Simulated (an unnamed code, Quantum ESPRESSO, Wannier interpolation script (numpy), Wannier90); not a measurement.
# honeycomb Sb sheet capped with H on both sides: spin Hall conductivity from Wannier functions, part 2 of 2

Aim: the intrinsic spin Hall conductivity of honeycomb Sb sheet capped with H on both sides and its change with filling.

unnamed code; PBE, plane waves, spinors with spin–orbit coupling; Wannier interpolation.

So far. Step 4 (Self-consistent run): The run, held to time reversal, converged; its Fermi energy lies at -1.61 eV on this program's zero. Step 5 (Topological invariants): The Z₂ index is 1: the filled bands are those of a quantum spin Hall system, with protected edge states across the direct gap.

## 7. Interpolation on dense meshes

Level of this step: Wannier interpolation of PBE plane-wave DFT on spinors with spin-orbit coupling, PAW potentials; rigid bands, intrinsic parts (Wannier interpolation script (numpy)).

The spin Berry curvature peaks sharply where spin–orbit coupling splits states near the Fermi energy, so the sum is repeated on finer meshes, and a temperature smooths the occupation step.

A script picks the subspace from the projections, lowers the spread by a short descent, and takes spin and orbital operators from the orthonormalised projections. Pairs of states closer than 0.02 eV are damped in the spin and orbital sums (the key broadening serves the optics alone). Meshes are rounded to multiples of the Wannier mesh, and the results are averaged over the point group, which imposes its zeros and equalities. The tops of the windows are set anew from the energies on the Wannier mesh. The cell holds 16.6 Å along the normal, vacuum included. Logs give S/cm of that cell; tables and results give the sheet's conductance, and components with a current or field along the normal have no meaning.

berry.in

```
seed = w
model = projections
fermi_energy = -1.34175
temperature = 100
threads = 4
meshes = 36 36 1  75 75 1  114 114 1
reduce_mesh = true
outer_window = -13.11 8.58
frozen_window = -13.11 1.76
subspace_iterations = 15
spread_steps = 150
start = atomic
broadening = 0.2
bands_file = bands.tsv
path = 0 0 0  0.5 0 0  0.33333333 0.33333333 0  0 0 0
check_window = 1.71
```

Run with:

```console
> python berry.py berry.in
```

Numbers of over 12 decimals in the logs are rounded to 6 here.

The log of the run:

```text
Wannier interpolation of Berry-phase quantities

 bands 84, functions 20, k-points 9 (3 3 1), neighbours 8
 states in the outer window: 54 to 62; frozen: 18 to 18
 subspace: Omega_I = 36.6068 A^2 after 15 iterations; least singular value of the projections 4.41e-01; spread descent 37 steps; share on the trial orbitals 0.9655
 total spread 43.7606 A^2
   n      centre (A)                     spread (A^2)
   1    0.0000    3.5878    8.4428     2.1221
   2    0.0000    3.5878    8.4428     2.1221
   3    2.6407    0.9860    8.1072     2.1221
   4    2.6407    0.9860    8.1072     2.1221
   5    0.0000    3.0828    7.2939     2.6399
   6    0.0000    3.0828    7.2939     2.6399
[...]
sums are averaged over 24 operations of the point group (12 with time reversal)

 bands on the path within 1.71 eV of the Fermi level: miss against the run's own, r.m.s. 72.8 meV, largest 196 meV (304 levels)
 model ready after 0 s

 anomalous Hall conductivity at the Fermi level (S/cm)
   mesh            T = 0: yz          zx          xy    |  T: yz          zx          xy       seconds   points summed
   36   36    1          0.0         0.0         0.0  |         0.0         0.0         0.0       0.2      1296
   75   75    1          0.0         0.0         0.0  |         0.0         0.0         0.0       0.1       585
  114  114    1          0.0         0.0         0.0  |         0.0         0.0         0.0       0.2      1260
 mesh 36 36 1: spin Hall z:xy x:yz y:zx     240.1      -1.2       1.3; orbital     161.5      19.4      10.3; Nernst   0.000   0.000   0.000
 mesh 75 75 1: spin Hall z:xy x:yz y:zx     224.4      -1.2       1.2; orbital     157.9      19.5       9.2; Nernst   0.000   0.000   0.000
 mesh 114 114 1: spin Hall z:xy x:yz y:zx     224.4      -1.2       1.2; orbital     157.9      19.5       9.2; Nernst   0.000   0.000   0.000
 largest part removed by the averaging on the shifted mesh 36 36 1 (noise of model and mesh): ahc 0, shc 0, ohc 3

 at the Fermi level, T = 100 K: states below 12.000, density of states 0.000 /eV a cell
[...]
plasma energies xx yy zz (eV):    0.000    0.000    0.000
[...]
spin Hall conductivity ((hbar/e) S/cm); rows current, columns field
   x        -2.3        0.0        0.0
             0.0        2.3       -1.2
             0.0       -1.2        0.0
   y         0.0        2.3        1.2
             2.3        0.0        0.0
             1.2        0.0        0.0
   z         0.0      224.4        0.0
          -224.4        0.0        0.0
             0.0        0.0        0.0
 orbital (atom-centred) Hall conductivity ((hbar/e) S/cm); rows current, columns field
   x       -69.8        0.0        0.0
             0.0       69.8       19.5
             0.0       -9.2        0.0
   y         0.0       69.8      -19.5
            69.8        0.0        0.0
             9.2        0.0        0.0
   z         0.0      157.9        0.0
          -157.9        0.0        0.0
             0.0        0.0        0.0
[...]
done after 1 s
```

Wall time 1.2 s (4 threads of Intel Xeon 6975P-C (Granite Rapids), shared host); peak memory 0.1 GiB; 2.5 s of CPU time.

The model misses the run's bands near the Fermi energy by more than 50 meV r.m.s. or 400 meV, so its sums are not taken as properties.

Read from the output:

```
least singular value of the projections            : 0.4409
miss along the path near the Fermi energy, r.m.s.  : 0.07278 eV
miss along the path near the Fermi energy, largest : 0.1964 eV
```

## 8. Another try

This run tests a mistake that is easy to make.

berry.in

```
seed = w
model = projections
fermi_energy = -1.34175
temperature = 100
threads = 4
meshes = 36 36 1  75 75 1
reduce_mesh = true
outer_window = -13.11 8.58
subspace_iterations = 15
spread_steps = 150
start = atomic
broadening = 0.2
frozen_window = -13.11 3.03
bands_file = bands.tsv
path = 0 0 0  0.5 0 0  0.33333333 0.33333333 0  0 0 0
check_window = 1.71
```

Run with:

```console
> python berry.py berry.in
```

The log of the run:

```text
Wannier interpolation of Berry-phase quantities

 bands 84, functions 20, k-points 9 (3 3 1), neighbours 8
 states in the outer window: 54 to 62; frozen: 22 to 24
 Error: more frozen states than functions at some k-point
```

Elapsed: 0.35 s, on 4 threads; peak memory 0.1 GiB.

The run ended with an error.

The program's message: “Error: more frozen states than functions at some k-point”

The change that led to it: frozen_window = "-13.11 3.03".

Every frozen state needs a function of its own, and at some k-point this window holds more states than there are functions. The top of the frozen window has to come down.

## 9. A changed input

This run tests a mistake that is easy to make.

input.yaml

```yaml
crystal:
  lattice:
    - [5.2813260758, 0.0, 0.0]
    - [-2.6406630379, 4.5737625473, 0.0]
    - [0.0, 0.0, 16.55]
  atoms:
    - { symbol: Sb, position: [0.3333333333, 0.6666666667, 0.4975165676] }
    - { symbol: Sb, position: [0.6666666667, 0.3333333333, 0.5024834324] }
    - { symbol: H, position: [0.3333333333, 0.6666666667, 0.6016899531] }
    - { symbol: H, position: [0.6666666667, 0.3333333333, 0.3983100469] }
kpoints:
  mp_grid: { grid: [5, 5, 1] }
scf:
  occupations: { method: fermi_dirac, width: 0.05 }
  n_extra_bands: 10
  max_iter: 120
hamiltonian:
  xc: pbe
magnetization:
  noncollinear: true
  spin_orbit: true
checkpoint:
  read: ck
output:
  wannier:
    kmesh: [2, 2, 1]
    projections:
      - { species: Sb, l: s, shell: 5 }
      - { species: Sb, l: p, shell: 5 }
      - { species: H, l: s, shell: 1 }
    seedname: w
    disentanglement:
      window: [-13.11, 8.66]
      frozen_window: [-13.11, 1.76]
      conv_tol: 1.0e-07
      mix: 1.0
    minimise: true
    conv_tol: 1.0e-05
    max_iter: 1500
    write_tb: true
```

Run with:

```console
> dft run input.yaml --threads 4 --pin off --max-ram 10240MiB --backend cpu --events-out ev --progress --plain --runs-dir out
```

The log of the run:

```text
[...]
Crystal: 4 atoms, lattice volume = 399.774 Å³
Basis set: ecut = 420 eV, 7801 PW (Γ)
Bands: 42, of which v1, the nominal top of the filled ones, is band 32 counted from 1 (31 counted from 0)
Symmetry: 12 space group operations + 12 with time reversal
[...]
k-points: 5 of 25
Projection manifold: j_resolved (fully-relativistic pseudo-atomic orbitals)
[...]
SCF iter   3: F=-13004.641625 eV  HF=-13004.641625 eV  |F-HF|=3.42e-9  |Δ(HF+E_count)|=   1.40e-8  Δρ=7.98e-7  dr2=2.07e-9  dr2_m=0.00e0 (ungated)  ethr=3.22e-11  |M|=0.00e0 ∫|m|=0.00e0 μB  |m|>n=0.0e0 m-floor=0.0e0 τ_xc=0.0e0  ⟨swp⟩=1.0  Hψ=270  notcnv=0
SCF 1 converged in 3 iterations: F = -13004.641625 eV  dr2 = 2.07e-9
[...]
SCF converged after 3 iterations
Magnetization: |M| = 0.0000 μB,  M = (+0.0000, +0.0000, +0.0000) μB
Absolute magnetization: 0.0000 μB (∫|m|)
  site 0: m = (+0.0000, +0.0000, +0.0000) μB, |m| = 0.0000 μB  (R = 0.71 Å)
  site 1: m = (+0.0000, +0.0000, +0.0000) μB, |m| = 0.0000 μB  (R = 0.71 Å)
  site 2: m = (+0.0000, +0.0000, +0.0000) μB, |m| = 0.0000 μB  (R = 0.71 Å)
  site 3: m = (+0.0000, +0.0000, +0.0000) μB, |m| = 0.0000 μB  (R = 0.71 Å)
Free energy (F): -13004.641625 eV
[...]
Internal energy: -13004.641625 eV  (E = F + TS)
E sigma→0 (E₀):  -13004.641625 eV
Entropy (-TS):   -0.000000 eV (-0.000 meV/atom)
Fermi energy:    -1.613922 eV
[...]
--- Band table (eV; the first three rows and the last of 5) ---
  k-point 0: bands = [... 28 lower, -4.4537, -4.4537, -4.1895, -4.1895, -0.9599, -0.9599, -0.5993, -0.5993, ... 6 higher]
  k-point 1: bands = [... 28 lower, -4.6089, -4.6089, -3.7703, -3.7703, -0.7321, -0.7321, -0.0299, -0.0299, ... 6 higher]
  k-point 2: bands = [... 28 lower, -4.9400, -4.9400, -3.3698, -3.3698, 0.1904, 0.1904, 0.9757, 0.9757, ... 6 higher]
  k-point 4: bands = [... 28 lower, -5.3099, -5.3099, -2.3526, -2.3526, -0.4453, -0.4453, 1.2390, 1.2390, ... 6 higher]
[...]
```

It took 12 s on 4 threads; peak memory 1.5 GiB.

The run finished. A setting was moved off its sound value on purpose, so it serves as a test and not as the result.

The fault put into the input: a mesh of two points an axis.

Two points an axis resolve hoppings to the nearest cells alone, so the interpolation fails between the points. The mesh has to be finer.

## 10. Summary of results

```json
{
 "Hall conductivities": "none obtained"
}
```

What this shows: No Hall value is taken from this chain: the model missed its limits, as told above.

[Logs and program files are shortened in this print: banners, set-up blocks, solver, clock and traceback lines can be left out without a mark of their own.]

[Logs are printed without paths, hosts, clocks, repeated set-up lines and the standing remarks that a program may print on its own settings, such as how far it seeks lower states.]

[Hosts, paths, dates, database ids (printed as entryN), source tags and the programs' standing remarks are cut or masked in the printed files.]

[Where a cell is said to come from a database of computed structures, the database is the Materials Project.]

[Lattice constants of own cells that a recipe calls measured were typed without a cited source.]

[This study's Quantum ESPRESSO runs used version 7.5.]
